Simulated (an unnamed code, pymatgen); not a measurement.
**Ni3RhC: diffraction from a script**

Wanted: positions, intensities and indices of the lines of Ni3RhC. A made-up structure: cell and coordinates come from a PBEsol relaxation of a made-up starting structure.

Library: pymatgen 2026.9.24; kinematic powder X-ray diffraction, neutral independent atoms without anomalous dispersion, Lorentz-polarisation factor of an unpolarised beam without monochromator. For the neutron runs: kinematic powder neutron diffraction, constant wavelength, bound coherent scattering lengths of natural elements, Lorentz factor 1/(sin² θ cos θ), nuclear scattering alone.

## Run 1: X-rays of λ = 0.4138 Å

Contents of run.py:

```python
from pymatgen.analysis.diffraction.xrd import XRDCalculator
from pymatgen.core import Lattice, Structure

s = Structure.from_spacegroup(
    "Pm-3m", Lattice.cubic(3.73596),
    ["Rh", "Ni", "C"],
    [[0.5, 0.5, 0.5],
     [0, 0, 0.5],
     [0, 0, 0]], tol=1e-3)
print(s.composition.formula, "|", len(s), "sites | density %.3f g/cm^3" % s.density)
calc = XRDCalculator(wavelength=0.4138, debye_waller_factors={"Rh": 1.02, "Ni": 1.17, "C": 2.3})
pat = calc.get_pattern(s, two_theta_range=(1, 40))
print("2theta      d       I   hkl x multiplicity")
for tt, d, i, hkls in zip(pat.x, pat.d_hkls, pat.y, pat.hkls):
    if i >= 1:
        print("%7.3f %7.4f %7.2f  " % (tt, d, i) + " ".join("(" + " ".join(map(str, h["hkl"])) + ")x%d" % h["multiplicity"] for h in hkls))
```

```console
$ python run.py
```

```text
Ni3 Rh1 C1 | 5 sites | density 9.267 g/cm^3
2theta      d       I   hkl x multiplicity
  6.349  3.7360    3.20  (1 0 0)x6
  8.984  2.6417    8.20  (1 1 0)x12
 11.009  2.1570  100.00  (1 1 1)x8
 12.718  1.8680   53.77  (2 0 0)x6
 14.227  1.6708    2.01  (2 1 0)x24
 15.593  1.5252    3.06  (2 1 1)x24
 18.024  1.3209   30.76  (2 2 0)x12
 19.127  1.2453    1.08  (3 0 0)x6 (2 2 1)x24
 20.172  1.1814    1.24  (3 1 0)x24
 21.168  1.1264   28.86  (3 1 1)x24
 22.121  1.0785    8.59  (2 2 2)x8
 23.918  0.9985    1.32  (3 2 1)x48
 25.597  0.9340    3.20  (4 0 0)x6
 27.938  0.8571    7.54  (3 3 1)x24
 28.679  0.8354    7.07  (4 2 0)x24
 31.484  0.7626    4.20  (4 2 2)x24
 33.449  0.7190    3.68  (5 1 1)x24 (3 3 3)x8
 38.251  0.6315    2.43  (5 3 1)x48
 38.815  0.6227    1.46  (6 0 0)x6 (4 4 2)x24
```

Run time: 1.1 s on 4 threads of Intel(R) Xeon(R) Platinum 8488C (Sapphire Rapids), with other jobs on the host, peak memory 0.17 GiB.

19 lines are printed; the strongest is 111 at 11.01° (d = 2.157 Å).

## Run 2: neutrons of λ = 1.1545 Å

File POSCAR:

```
sample
1.0
    3.7359594800     0.0000000000     0.0000000000
    0.0000000000     3.7359594800     0.0000000000
    0.0000000000     0.0000000000     3.7359594800
Rh Ni C
1 3 1
Direct
0.50000000 0.50000000 0.50000000
0.00000000 0.00000000 0.50000000
0.00000000 0.50000000 0.00000000
0.50000000 0.00000000 0.00000000
0.00000000 0.00000000 0.00000000
```

run.py:

```python
from pymatgen.analysis.diffraction.neutron import NDCalculator
from pymatgen.core import Structure

s = Structure.from_file("POSCAR")
print(s.composition.formula, "|", len(s), "sites | density %.3f g/cm^3" % s.density)
calc = NDCalculator(wavelength=1.1545, debye_waller_factors={"Rh": 0.27, "Ni": 0.39, "C": 0.4})
pat = calc.get_pattern(s, two_theta_range=(1, 115))
print("2theta      d       I   hkl x multiplicity")
for tt, d, i, hkls in zip(pat.x, pat.d_hkls, pat.y, pat.hkls):
    if i >= 0.5:
        print("%7.3f %7.4f %7.2f  " % (tt, d, i) + " ".join("(" + " ".join(map(str, h["hkl"])) + ")x%d" % h["multiplicity"] for h in hkls))
```

```console
$ python run.py
```

```text
Ni3 Rh1 C1 | 5 sites | density 9.267 g/cm^3
2theta      d       I   hkl x multiplicity
 17.777  3.7360   25.90  (1 0 0)x6
 25.243  2.6417    1.07  (1 1 0)x12
 31.046  2.1570   85.56  (1 1 1)x8
 36.001  1.8680   99.80  (2 0 0)x6
 40.425  1.6708   20.42  (2 1 0)x24
 44.479  1.5252    0.74  (2 1 1)x24
 51.828  1.3209  100.00  (2 2 0)x12
 55.231  1.2453   14.06  (3 0 0)x6 (2 2 1)x24
 61.655  1.1264   70.77  (3 1 1)x24
 64.721  1.0785   44.85  (2 2 2)x8
 67.711  1.0362    7.78  (3 2 0)x24
 70.638  0.9985    0.70  (3 2 1)x48
 76.347  0.9340   25.69  (4 0 0)x6
 79.147  0.9061   11.99  (4 1 0)x24 (3 2 2)x24
 84.676  0.8571   42.88  (3 3 1)x24
 87.418  0.8354   84.73  (4 2 0)x24
 90.155  0.8153    9.91  (4 2 1)x48
 98.392  0.7626   74.02  (4 2 2)x24
101.169  0.7472    5.41  (5 0 0)x6 (4 3 0)x24
103.972  0.7327    0.71  (5 1 0)x24 (4 3 1)x48
106.810  0.7190   44.95  (5 1 1)x24 (3 3 3)x8
112.624  0.6938   11.99  (5 2 0)x24 (4 3 2)x48
```

Run time: 1.2 s on 4 threads of Intel(R) Xeon(R) Platinum 8488C (Sapphire Rapids), on a shared host, peak memory 0.17 GiB.

22 lines are printed; the strongest is 220 at 51.83° (d = 1.321 Å).

## Run 3

Contents of run.py:

```python
from pymatgen.analysis.diffraction.xrd import XRDCalculator
from pymatgen.core import Lattice, Structure

s = Structure.from_spacegroup(
    "Pm-3m", Lattice.cubic(3.73596),
    ["Rh", "Ni", "C"],
    [[0.5, 0.5, 0.5],
     [0, 0, 0.5],
     [0, 0, 0]], tol=1e-3)
print(s.composition.formula, "|", len(s), "sites | density %.3f g/cm^3" % s.density)
calc = XRDCalculator(wavelength="CuKa", debye_waller_factors={"Rh": -2.0, "Ni": -2.0, "C": -2.0})
pat = calc.get_pattern(s, two_theta_range=(10, 90))
rows = sorted(zip(pat.y, pat.x, pat.d_hkls, pat.hkls), key=lambda r: -r[0])[:25]
print("the strongest lines\n     I   2theta       d  hkl")
for i, tt, d, hkls in rows:
    print("%6.1f %8.3f %7.4f  " % (i, tt, d) + " ".join("(" + " ".join(map(str, h["hkl"])) + ")x%d" % h["multiplicity"] for h in hkls))
```

```console
$ python run.py
```

```text
Ni3 Rh1 C1 | 5 sites | density 9.267 g/cm^3
the strongest lines
     I   2theta       d  hkl
 100.0   41.883  2.1570  (1 1 1)x8
  60.0   86.375  1.1264  (3 1 1)x24
  57.7   48.749  1.8680  (2 0 0)x6
  45.4   71.415  1.3209  (2 2 0)x12
   7.8   33.934  2.6417  (1 1 0)x12
   3.7   60.723  1.5252  (2 1 1)x24
   2.8   23.817  3.7360  (1 0 0)x6
   2.2   81.467  1.1814  (3 1 0)x24
   2.0   54.957  1.6708  (2 1 0)x24
   1.5   76.494  1.2453  (3 0 0)x6 (2 2 1)x24
```

Run time: 1.1 s on 4 threads of Intel(R) Xeon(R) Platinum 8488C (Sapphire Rapids) (shared host), peak memory 0.17 GiB.

What went wrong?

The fault: negative Debye-Waller factor. A negative B lifts high-angle lines and has no physical meaning; in a refinement it flags absorption or a wrong atom type. This output isn't the pattern of the compound under the conditions meant.

## Run 4: Cu Kα (mean) X-rays, λ = 1.54184 Å

Contents of sample.cif:

```cif
data_sample
_cell_length_a 3.73596
_cell_length_b 3.73596
_cell_length_c 3.73596
_cell_angle_alpha 90.0000
_cell_angle_beta 90.0000
_cell_angle_gamma 90.0000
_space_group_name_H-M_alt 'Pm-3m'
_space_group_IT_number 221
loop_
_space_group_symop_operation_xyz
  'x,y,z'
  '-x,-y,-z'
  '-y,x,z'
  'y,-x,-z'
  '-x,-y,z'
  'x,y,-z'
  'y,-x,z'
  '-y,x,-z'
  'x,-y,-z'
  '-x,y,z'
  '-y,-x,-z'
  'y,x,z'
  '-x,y,-z'
  'x,-y,z'
  'y,x,-z'
  '-y,-x,z'
  'z,x,y'
  '-z,-x,-y'
  'z,-y,x'
  '-z,y,-x'
  'z,-x,-y'
  '-z,x,y'
  'z,y,-x'
  '-z,-y,x'
  '-z,x,-y'
  'z,-x,y'
  '-z,-y,-x'
  'z,y,x'
  '-z,-x,y'
  'z,x,-y'
  '-z,y,x'
  'z,-y,-x'
  'y,z,x'
  '-y,-z,-x'
  'x,z,-y'
  '-x,-z,y'
  '-y,z,-x'
  'y,-z,x'
  '-x,z,y'
  'x,-z,-y'
  '-y,-z,x'
  'y,z,-x'
  '-x,-z,-y'
  'x,z,y'
  'y,-z,-x'
  '-y,z,x'
  'x,-z,y'
  '-x,z,-y'
loop_
_atom_site_label
_atom_site_type_symbol
_atom_site_fract_x
_atom_site_fract_y
_atom_site_fract_z
_atom_site_occupancy
  Rh1 Rh 0.500000 0.500000 0.500000 1
  Ni1 Ni 0.000000 0.000000 0.500000 1
  C1 C 0.000000 0.000000 0.000000 1
```

run.py:

```python
from pymatgen.analysis.diffraction.xrd import XRDCalculator
from pymatgen.core import Structure

s = Structure.from_file("sample.cif")
print(s.composition.formula, "|", len(s), "sites | density %.3f g/cm^3" % s.density)
calc = XRDCalculator(wavelength="CuKa", debye_waller_factors={"Rh": 0.74, "Ni": 0.72, "C": 1.34})
pat = calc.get_pattern(s, two_theta_range=(10, 120))
print("2theta      d       I   hkl x multiplicity")
for tt, d, i, hkls in zip(pat.x, pat.d_hkls, pat.y, pat.hkls):
    if i >= 0.1:
        print("%7.3f %7.4f %7.2f  " % (tt, d, i) + " ".join("(" + " ".join(map(str, h["hkl"])) + ")x%d" % h["multiplicity"] for h in hkls))
```

```console
$ python run.py
```

```text
Ni3 Rh1 C1 | 5 sites | density 9.267 g/cm^3
2theta      d       I   hkl x multiplicity
 23.817  3.7360    3.39  (1 0 0)x6
 33.934  2.6417    8.44  (1 1 0)x12
 41.883  2.1570  100.00  (1 1 1)x8
 48.749  1.8680   52.06  (2 0 0)x6
 54.957  1.6708    1.70  (2 1 0)x24
 60.723  1.5252    2.67  (2 1 1)x24
 71.415  1.3209   27.65  (2 2 0)x12
 76.494  1.2453    0.83  (2 2 1)x24 (3 0 0)x6
 81.467  1.1814    1.05  (3 1 0)x24
 86.375  1.1264   27.58  (3 1 1)x24
 91.257  1.0785    8.78  (2 2 2)x8
 96.148  1.0362    0.41  (3 2 0)x24
101.085  0.9985    1.42  (3 2 1)x48
111.259  0.9340    4.94  (4 0 0)x6
116.599  0.9061    0.83  (4 1 0)x24 (3 2 2)x24
```

It took 1.1 s on 4 threads of Intel(R) Xeon(R) Platinum 8488C (Sapphire Rapids) (shared host), peak memory 0.18 GiB.

15 lines are printed; the strongest is 111 at 41.88° (d = 2.157 Å).

**Reading.** The cell of run 1 is cubic, Pm-3m. In the true structure no condition holds for general hkl: the lattice is primitive. The space group sets no further condition on zones or rows. Absences alone leave P23, Pm-3, P432, P-43m and Pm-3m; intensities must choose among them.

[Logs are printed without paths, hosts, clocks, repeated set-up lines and the standing remarks that a program may print on its own settings, such as how far it seeks lower states.]

[A formula made up here can match a known compound.]
